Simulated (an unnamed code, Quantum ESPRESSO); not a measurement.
# puckered SnS, 1 layer: the gap along the path at a withheld member of a series

How the rows were computed: Quantum ESPRESSO 7.5, PBE, GBRV ultrasoft. Cell and atoms are first relaxed; each strained cell is then held and the atoms relax in it. A periodic run with 15 Å of vacuum in the starting cell gives the vacuum levels, and bands follow along a path. The series steps biaxial strain.

| biaxial strain | gap along the path (eV) |
| --- | --- |
| -4 % | 1.125 |
| -3 % | 1.168 |
| -1 % | 1.353 |
| 0 % | 1.440 |
| 1 % | 1.517 |
| 2 % | 1.583 |
| 3 % | 1.604 |
| 4 % | 1.629 |

**Question.** What is the gap along the path at −2 %?

By hand: The rows at -3 % and -1 % give a slope of (1.353 − (1.168))/(−1 − (−3)) = 0.0925, so a straight line gives 1.260 eV. A parabola through these and the row at -4 % gives 1.244 eV.

**Check.** 1.238 eV. The line misses by +0.022 and the parabola by +0.006 eV. The parabola does better.

Caveats: Semilocal gaps are too small; the 1×1 cell can't ripple over many cells under compression as a free sheet would. No spin-orbit coupling.

Wall times in the study that this comes from, which may hold more runs than are used here (PBE, SnS, 4 atoms), all on 4 MPI ranks of Arm Neoverse V2, shared host:

| program | run | k-mesh | cutoff | runs | wall time |
| --- | --- | --- | --- | --- | --- |
| Quantum ESPRESSO's pw.x | relaxation of atoms | 8×8×1 | 50 Ry | 9 | 54 s to 15 min each |
| Quantum ESPRESSO's pw.x | SCF | 8×8×1 | 40 Ry | 9 | 29 to 43 s each |
| Quantum ESPRESSO's pp.x | post-processing | – | – | 9 | 0.98 to 1 s each |
| Quantum ESPRESSO's pw.x | bands at fixed density | – | 40 Ry | 9 | 44 to 57 s each |

Each time is that of one step. Some steps read the files of earlier runs, which need not all be listed here.
